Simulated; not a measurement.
# Pd(100) / 5 layers LiH / Pd(100) under bias, part 2 of 2

How does Pd(100) / 5 layers LiH / Pd(100) conduct as the bias rises, and where does the voltage fall?

unnamed code; plane-wave DFT, PBE+D3(BJ), PAW files; relaxation of a short slab with its lowest layers held; PAW set soft_1 (the session's first sound run).

So far. Step 2 (Relaxing the junction's middle): The largest force component on a free atom ends at 0.0023 eV/Å, under the tolerance of 0.03, after 11 steps.

## 3. Current against voltage

Bulk layers are now laid under and over the relaxed middle, so that the leads repeat exactly. The density is solved on a 7×7 mesh with one point along the slab's normal, since vacuum closes the cell; the transmission takes a finer 20×20 mesh, because tunnelling weighs small parts of the zone. The current is taken at 300 K, and the energy step of 0.036 eV resolves that Fermi function; the density is filled with the wider smearing of 0.1 eV, which the coarser mesh needs. The outer part of each lead acts as a reservoir.

This step: plane-wave DFT, PBE, PAW files; density and current solved under bias between two reservoirs (Landauer), middle relaxed in a short slab, bulk layers laid on; PAW set soft_1.

System of this step: Pd(100) / 5 layers LiH / Pd(100). The cell holds 35 atoms: 25 Pd, 5 H and 5 Li. Its edges and angles: a = 2.751 Å, b = 2.751 Å, c = 70.028 Å, α = 90.0°, β = 90.0°, γ = 90.0°. It derives from LiH and Pd. Regions: left lead, 13 atoms (13 Pd); barrier, 10 atoms (5 H and 5 Li); right lead, 12 atoms (12 Pd). Vacuum lies along c.

File input.yaml:

```yaml
crystal:
  lattice:
    - [2.7505039575, 0.0, 0.0]
    - [0.0, 2.7505039575, 0.0]
    - [0.0, 0.0, 70.0280386402]
  atoms:
    - { symbol: Pd, position: [0.0, 0.0, 0.0999599608] }
    - { symbol: Pd, position: [0.5, 0.5, 0.127733122] }
    - { symbol: Pd, position: [0.0, 0.0, 0.1555062831] }
    - { symbol: Pd, position: [0.5, 0.5, 0.1832794442] }
    - { symbol: Pd, position: [0.0, 0.0, 0.2110526053] }
    - { symbol: Pd, position: [0.5, 0.5, 0.2388257664] }
    - { symbol: Pd, position: [0.0, 0.0, 0.2665989276] }
    - { symbol: Pd, position: [0.5, 0.5, 0.2943720887] }
    - { symbol: Pd, position: [0.0, 0.0, 0.3221452498] }
    - { symbol: Pd, position: [0.5, 0.5, 0.3499184109] }
    - { symbol: Pd, position: [0.0, 0.0, 0.377691572] }
    - { symbol: Pd, position: [0.5, 0.5, 0.4056942271] }
    - { symbol: Pd, position: [0.0, 0.0, 0.4343009847] }
    - { symbol: H, position: [0.0, 0.0, 0.4587534225] }
    - { symbol: Li, position: [0.5, 0.5, 0.4584131997] }
    - { symbol: H, position: [0.5, 0.5, 0.4861934169] }
    - { symbol: Li, position: [0.0, 0.0, 0.4866121265] }
    - { symbol: H, position: [0.0, 0.0, 0.5139647251] }
    - { symbol: Li, position: [0.5, 0.5, 0.5139613591] }
    - { symbol: H, position: [0.5, 0.5, 0.5417316407] }
    - { symbol: Li, position: [0.0, 0.0, 0.541317483] }
    - { symbol: H, position: [0.0, 0.0, 0.5692144482] }
    - { symbol: Li, position: [0.5, 0.5, 0.5695427642] }
    - { symbol: Pd, position: [0.0, 0.0, 0.5936782705] }
    - { symbol: Pd, position: [0.5, 0.5, 0.622308428] }
    - { symbol: Pd, position: [0.0, 0.0, 0.6500815891] }
    - { symbol: Pd, position: [0.5, 0.5, 0.6778547502] }
    - { symbol: Pd, position: [0.0, 0.0, 0.7056279113] }
    - { symbol: Pd, position: [0.5, 0.5, 0.7334010724] }
    - { symbol: Pd, position: [0.0, 0.0, 0.7611742336] }
    - { symbol: Pd, position: [0.5, 0.5, 0.7889473947] }
    - { symbol: Pd, position: [0.0, 0.0, 0.8167205558] }
    - { symbol: Pd, position: [0.5, 0.5, 0.8444937169] }
    - { symbol: Pd, position: [0.0, 0.0, 0.872266878] }
    - { symbol: Pd, position: [0.5, 0.5, 0.9000400392] }
kpoints:
  mp_grid: { grid: [7, 7, 1] }
hamiltonian:
  xc: pbe
  pseudopotentials: { kind: paw, paw: { folder: soft_1 } }
scf:
  occupations: { method: fermi_dirac, width: 0.1 }
  max_iter: 80
output:
  current_voltage:
    leads: [[4, 6], [29, 31]]
    bias: [0.25, 0.5, 1.0]
    kmesh: [20, 20]
    de: 0.036
    electrode_ends: [12, 23]
  write_potential: true
  write_density: true
  volumetric_format: npy
  elf: true
```

Command:

```
$ dft run input.yaml --threads 4 --pin off --max-ram 15360MiB --backend cpu --events-out ev --progress --plain --runs-dir out
```

Numbers of over 12 decimals in the logs are rounded to 6 here.

What it wrote:

```text
[...]
Crystal: 35 atoms, lattice volume = 529.781 Å³
Basis set: ecut = 420 eV, 10575 PW (Γ)
Bands: 282, of which v1, the nominal top of the filled ones, is band 235 counted from 1 (234 counted from 0)
Symmetry: 8 space group operations
[...]
k-points: 10 of 49
[...]
SCF iter   1: F=—  HF=-175486.645829 eV  |F-HF|=—  |Δ(HF+E_count)|=         —  Δρ=1.89e-1  dr2=9.07e3  ethr=3.10e-3  ⟨swp⟩=7.3  Hψ=11671  notcnv=0  defer=87
[...]
SCF iter  15: F=-175428.783209 eV  HF=-175428.783209 eV  |F-HF|=5.75e-8  |Δ(HF+E_count)|=   3.70e-9  Δρ=2.13e-6  dr2=6.32e-8  ethr=2.13e-11  ⟨swp⟩=15.0  Hψ=11535  notcnv=0
SCF 1 converged in 15 iterations: F = -175428.783209 eV  dr2 = 6.32e-8
[...]
bias +0 V, iteration  1: dr2 3.93e-1 eV, mean Fermi level 13.3094 eV
bias +0 V, iteration  2: dr2 1.68e-2 eV, mean Fermi level 13.3040 eV
bias +0 V, iteration  3: dr2 7.17e-3 eV, mean Fermi level 13.3115 eV
bias +0 V, iteration  4: dr2 9.05e-4 eV, mean Fermi level 13.3077 eV
bias +0 V, iteration  5: dr2 1.62e-4 eV, mean Fermi level 13.3091 eV
bias +0 V, iteration  6: dr2 1.65e-5 eV, mean Fermi level 13.3090 eV
bias +0 V, iteration  7: dr2 5.40e-6 eV, mean Fermi level 13.3090 eV
bias +0 V, iteration  8: dr2 1.16e-6 eV, mean Fermi level 13.3089 eV
bias +0 V, iteration  9: dr2 2.11e-7 eV, mean Fermi level 13.3089 eV
bias +0 V, iteration 10: dr2 3.26e-8 eV, mean Fermi level 13.3089 eV
bias +0.25 V, iteration  1: dr2 9.41e2 eV, mean Fermi level 13.3209 eV
bias +0.25 V, iteration  2: dr2 1.43e2 eV, mean Fermi level 13.3044 eV
bias +0.25 V, iteration  3: dr2 2.19e-1 eV, mean Fermi level 13.3064 eV
bias +0.25 V, iteration  4: dr2 1.33e-2 eV, mean Fermi level 13.3050 eV
bias +0.25 V, iteration  5: dr2 1.98e-3 eV, mean Fermi level 13.3052 eV
bias +0.25 V, iteration  6: dr2 6.93e-5 eV, mean Fermi level 13.3051 eV
bias +0.25 V, iteration  7: dr2 5.95e-6 eV, mean Fermi level 13.3052 eV
bias +0.25 V, iteration  8: dr2 1.58e-6 eV, mean Fermi level 13.3052 eV
bias +0.25 V, iteration  9: dr2 9.81e-7 eV, mean Fermi level 13.3052 eV
bias +0.25 V, iteration 10: dr2 4.22e-7 eV, mean Fermi level 13.3052 eV
bias +0.25 V, iteration 11: dr2 3.68e-8 eV, mean Fermi level 13.3052 eV
bias +0.5 V, iteration  1: dr2 5.37e-5 eV, mean Fermi level 13.3015 eV
bias +0.5 V, iteration  2: dr2 9.97e-5 eV, mean Fermi level 13.3015 eV
bias +0.5 V, iteration  3: dr2 5.83e-6 eV, mean Fermi level 13.3016 eV
bias +0.5 V, iteration  4: dr2 4.82e-6 eV, mean Fermi level 13.3015 eV
bias +0.5 V, iteration  5: dr2 1.76e-7 eV, mean Fermi level 13.3016 eV
bias +0.5 V, iteration  6: dr2 4.57e-7 eV, mean Fermi level 13.3015 eV
bias +0.5 V, iteration  7: dr2 4.02e-8 eV, mean Fermi level 13.3016 eV
bias +1 V, iteration  1: dr2 1.67e-3 eV, mean Fermi level 13.2945 eV
bias +1 V, iteration  2: dr2 6.42e-3 eV, mean Fermi level 13.2935 eV
bias +1 V, iteration  3: dr2 1.04e-2 eV, mean Fermi level 13.2936 eV
bias +1 V, iteration  4: dr2 6.05e-4 eV, mean Fermi level 13.2935 eV
bias +1 V, iteration  5: dr2 4.47e-5 eV, mean Fermi level 13.2935 eV
bias +1 V, iteration  6: dr2 1.77e-5 eV, mean Fermi level 13.2934 eV
bias +1 V, iteration  7: dr2 5.56e-6 eV, mean Fermi level 13.2935 eV
bias +1 V, iteration  8: dr2 2.13e-6 eV, mean Fermi level 13.2934 eV
bias +1 V, iteration  9: dr2 6.50e-7 eV, mean Fermi level 13.2934 eV
bias +1 V, iteration 10: dr2 3.52e-7 eV, mean Fermi level 13.2934 eV
bias +1 V, iteration 11: dr2 1.44e-7 eV, mean Fermi level 13.2934 eV
bias +1 V, iteration 12: dr2 1.71e-7 eV, mean Fermi level 13.2934 eV
bias +1 V, iteration 13: dr2 1.63e-8 eV, mean Fermi level 13.2934 eV
transmission: 350 of 3498 steps passed
transmission: 701 of 3498 steps passed
[...]
transmission: 3498 of 3498 steps passed
[...]
SCF converged after 15 iterations
Free energy (F): -175428.783209 eV
[...]
Internal energy: -175427.219151 eV  (E = F + TS)
E sigma→0 (E₀):  -175428.001180 eV
Entropy (-TS):   -1.564059 eV (-44.687 meV/atom)
Fermi energy:    13.303586 eV
[...]
--- Band table (eV; the first three rows and the last of 10) ---
  k-point 0: bands = [... 231 lower, 12.8988, 12.9893, 13.0209, 13.0914, 13.0914, 13.1068, 13.1225, 13.1495, ... 43 higher]
  k-point 1: bands = [... 231 lower, 12.7749, 12.8114, 12.8149, 12.8287, 12.8966, 12.9719, 13.0129, 13.0828, ... 43 higher]
  k-point 2: bands = [... 231 lower, 12.8647, 12.9661, 12.9724, 13.0482, 13.0575, 13.0750, 13.1228, 13.1906, ... 43 higher]
  k-point 9: bands = [... 231 lower, 13.6520, 13.6527, 13.6553, 13.6573, 14.5252, 15.5385, 15.5951, 15.6480, ... 43 higher]
--- Current–voltage curve ---
  leads      : [4, 6] from 7.00 to 26.45 and [29, 31] from 43.58 to 63.03 Å, reservoirs outside 19.38 and 50.65
  electrodes : end at 30.41 and 41.57 Å
  density    : 320 bands, filled at a thermal energy of 1.000e-1 eV; current at 300 K
  bias (V)   current (A)   every other point   every other energy   edges, levels   drop (V)   electrons moved   misfit (meV)   iterations
        +0      0.0000e0            0.0000e0             0.0000e0        0.0000e0     +0.000            0.00e0           44.2   10
     +0.25     5.1838e-7           5.2237e-7            5.1825e-7       6.4759e-9     +0.248           1.69e-3           44.6   11
      +0.5     1.0584e-6           1.0526e-6            1.0587e-6       7.3997e-9     +0.497           3.37e-3           45.0   7
        +1     2.2272e-6           2.2266e-6            2.2269e-6       1.7348e-9     +0.993           6.74e-3           45.6   13
  At 0 V the conductance is 2.1114e-6 S, 2.7909e13 S/m².
```

Run time: 23 min. Hardware: 4 threads of AMD EPYC 7R13 (Zen 3), shared host; peak memory 4.5 GiB; 70 min of CPU time.

The column dr2 measures how far the density is from self-consistency, as an energy; F and HF (Harris–Foulkes) agree once it is small.

Numbers from this step:

```
free energy                               : -175428.7832 eV
energy at zero smearing                   : -175428.0012 eV
Fermi energy                              : 13.30 eV
conductance at 0 V                        : 2.79e13 S/m²
conductance at 0 V per cell               : 0.02725 G₀
current at 0.25 V                         : 5.18e-7 A
voltage drop at 0.25 V                    : 0.2484 V
current at 0.5 V                          : 1.06e-6 A
voltage drop at 0.5 V                     : 0.4967 V
current at 1 V                            : 2.23e-6 A
voltage drop at 1 V                       : 0.9927 V
cell area                                 : 7.565 Å²
I/V at the lowest positive bias, per cell : 0.02676 G₀
```

Cell area 7.565 Å². Table of current through one cell, I by bias:

| bias (V) | current through one cell, I (μA) |
| --- | --- |
| 0.000 | 0 |
| 0.250 | 0.518 |
| 0.500 | 1.06 |
| 1.000 | 2.23 |

Curves for up to five of the biases; the window between the two Fermi levels is ±V/2. Table of transmission per spin, zone mean by energy, zero at the mean Fermi level; read off at these points:

```csv
energy (eV),0 V,0.25 V,0.5 V,1 V
-0.792,-,-,-,0.0132
-0.720,-,-,-,0.0115
-0.648,-,-,-,0.0118
-0.540,-,-,0.0177,0.0154
-0.468,-,-,0.0170,0.0165
-0.396,-,0.0193,0.0192,0.0197
-0.324,-,0.0199,0.0203,0.0192
-0.252,0.0210,0.0196,0.0218,0.0216
-0.144,0.0228,0.0232,0.0230,0.0247
-0.072,0.0248,0.0266,0.0247,0.0249
0.000,0.0268,0.0268,0.0268,0.0278
0.072,0.0290,0.029,0.0289,0.0281
0.144,0.0314,0.0316,0.0294,0.0312
0.252,0.0361,0.0358,0.0356,0.0348
0.324,-,0.0392,0.0387,0.0378
0.396,-,0.0427,0.0425,0.0398
0.468,-,-,0.0461,0.0448
0.540,-,-,0.0503,0.0488
0.648,-,-,-,0.0562
0.720,-,-,-,0.0559
0.792,-,-,-,0.0666
```

The open channels of the leads at 0 V, zone mean by energy, zero at the Fermi level:

```csv
energy (eV),channels left,channels right
-0.288,2.31,2.31
-0.252,2.26,2.28
-0.216,2.38,2.38
-0.180,2.47,2.47
-0.144,2.38,2.38
-0.108,2.11,2.11
-0.072,1.88,1.88
-0.036,1.63,1.63
0.000,1.39,1.39
0.036,1.25,1.23
0.072,1.13,1.13
0.108,1.08,1.07
0.144,0.912,0.912
0.180,0.902,0.902
0.216,0.912,0.912
0.252,0.723,0.723
0.288,0.623,0.623
```

Table of Hartree potential energy less that at 0 V, planar mean by z:

```csv
z (Å),0.25 V (eV),0.5 V (eV),1 V (eV)
0.0,-0.00227,-0.00641,-0.0133
2.5,0.0546,0.108,0.215
5.0,0.109,0.217,0.433
7.5,0.121,0.242,0.483
10.0,0.121,0.242,0.484
12.5,0.121,0.242,0.483
15.0,0.121,0.242,0.483
17.5,0.120,0.239,0.478
20.0,0.120,0.241,0.480
22.5,0.121,0.242,0.482
25.0,0.121,0.241,0.481
27.5,0.120,0.240,0.479
30.0,0.122,0.244,0.486
32.5,0.105,0.210,0.422
35.0,0.0289,0.0601,0.129
37.5,-0.0555,-0.109,-0.211
40.0,-0.117,-0.234,-0.468
42.5,-0.129,-0.258,-0.518
45.0,-0.128,-0.256,-0.512
47.5,-0.128,-0.257,-0.514
50.0,-0.128,-0.255,-0.511
52.5,-0.128,-0.255,-0.512
55.0,-0.128,-0.256,-0.513
57.5,-0.129,-0.257,-0.515
60.0,-0.129,-0.257,-0.514
62.5,-0.129,-0.257,-0.515
65.0,-0.115,-0.231,-0.462
67.5,-0.0599,-0.122,-0.244
```

Valence density in the ca plane at fractional y = 0.000, with atoms of Pd and H and Li within 0.2 Å of it. It is the smooth field of the valence electrons, not physical close to the nuclei.

Values in units of 1e0 e/Å³, 5 rows by 16 columns, each cell a mean:
```
0.2 2.1 0.2 0.6 0.3 1.9 0.2 0.7 5.6 5.0 0.2 0.2 6.0 4.6 0.2 0.3
0.1 0.1 0.1 0.1 0.1 0.1 0.1 0.2 0.8 0.8 0.2 0.2 0.9 0.7 0.2 0.2
0.1 0.1 0.1 0.1 0.1 0.1 0.1 0.1 0.3 0.3 0.2 0.2 0.3 0.3 0.3 0.2
0.1 0.2 0.1 0.2 0.1 0.2 0.1 0.3 1.9 1.7 0.2 0.2 2.0 1.6 0.2 0.2
0.2 4.0 0.2 0.9 0.5 3.7 0.3 1.0 7.5 6.8 0.2 0.2 8.1 6.3 0.2 0.3
```
Columns run along c (16.0 Å, from fractional 0.47 to 0.70 of the cell), rows up along a (2.8 Å). Atoms in or near the plane, at fractional coordinates: Li at (0.49, 0.00), H at (0.51, 0.00), Li at (0.54, 0.00), H at (0.57, 0.00), Pd at (0.59, 0.00), Pd at (0.65, 0.00).

ELF in the ca plane at fractional y = 0.000, with atoms of Pd and H and Li within 0.2 Å of it. It is the smooth field of the valence electrons, not physical close to the nuclei.

Ten even steps from '0' (0.32 × 1e-1) to '9' (9.99 × 1e-1), each cell a mean:
```
42111123323311111133233499940483079999217611
31111113333211111133342378730010059997100001
11111111222111111112222244310000024653000000
11111111111111111111122111100110001110000100
11111111121111111111222222100000012331000000
21111112333211111123332367620000047985100001
32111123333311111133332489940241079998204301
42111124213421111132233499950695079999228821
```
Columns run along c (16.0 Å, from fractional 0.33 to 0.56 of the cell), rows up along a (2.8 Å). Atoms in or near the plane, at fractional coordinates: Pd at (0.38, 0.00), Pd at (0.43, 0.00), H at (0.46, 0.00), Li at (0.49, 0.00), H at (0.51, 0.00), Li at (0.54, 0.00).

Electrostatic potential energy in the ca plane at fractional y = 0.000, with atoms of Pd and H and Li within 0.2 Å of it. With pseudopotentials it is smooth inside the atoms' cores, unlike the true potential.

Ten even steps from '0' (-44 eV) to '9' (17 eV), each cell a mean:
```
99644699758985358986685100389999950004899998
99877899999997779999997423699999973236999999
99999999999999999999999877899999998779999999
99999999999999999999999999999999999999999999
99999999999999999999999988999999999889999999
99988899999998889999998645799999985458999999
99755799879986568997786201489999951015899998
98632689537984247984484000279999840003899998
```
Columns run along c (16.0 Å, from fractional 0.47 to 0.70 of the cell; values clipped at the 3rd and 97th percentile), rows up along a (2.8 Å). Atoms in or near the plane, at fractional coordinates: Li at (0.49, 0.00), H at (0.51, 0.00), Li at (0.54, 0.00), H at (0.57, 0.00), Pd at (0.59, 0.00), Pd at (0.65, 0.00).

The biased cycles converged, and the potential of a lead differs from one period to the next by at most 46 meV, within some hundredths of an eV as wanted.

By hand: at 1 V the transmission averages 0.0284 per spin between −V/2 and V/2, so I ≈ G0 T V = 7.748×10⁻⁵ S × 0.0284 × 1 V = 2.2e-6 A, against 2.2e-6 A from the program's sum.

## 4. Differences of the sweep

This step: plane-wave DFT, PBE, PAW files; density and current solved under bias between two reservoirs (Landauer), differences of the sweep; PAW set soft_1.

Table of dI/dV by differences by bias:

```csv
bias (V),dI/dV by differences (G0 a cell)
0.125,0.0268
0.375,0.0279
0.750,0.0302
```

## 5. Outcome

| Quantity | Value |
| --- | --- |
| conductance at 0 V | 2.8e13 S/m² |
| current density at 0.25 V | 6.85e12 A/m² |
| current density at 0.5 V | 1.40e13 A/m² |
| current density at 1 V | 2.94e13 A/m² |
| voltage drop at 1 V | 0.993 V |

In words: The junction passes 2.9e13 A/m² at 1 V and has a conductance of 2.8e13 S/m² at 0 V. With 0.027 G0 per surface cell the junction is in the tunnelling regime. 99.3 % of the bias falls between the cuts in the two leads at 1 V, the rest at the reservoirs. I/V changes by a factor of 1.1 from 0.25 to 1 V: the curve is close to ohmic. On every other k-point the current differs by up to 0.77 % (at 0.25 V), a sign, though no proof, that the mesh serves. A semilocal functional makes the barrier's gap too small, which is expected to leave the current too high. The LiH is strained by -4.7 % in plane.

[Logs are printed without paths, hosts, clocks, repeated set-up lines and the standing remarks that a program may print on its own settings, such as how far it seeks lower states.]

[Hosts, paths, dates, database ids (printed as entryN), source tags and the programs' standing remarks are cut or masked in the printed files.]
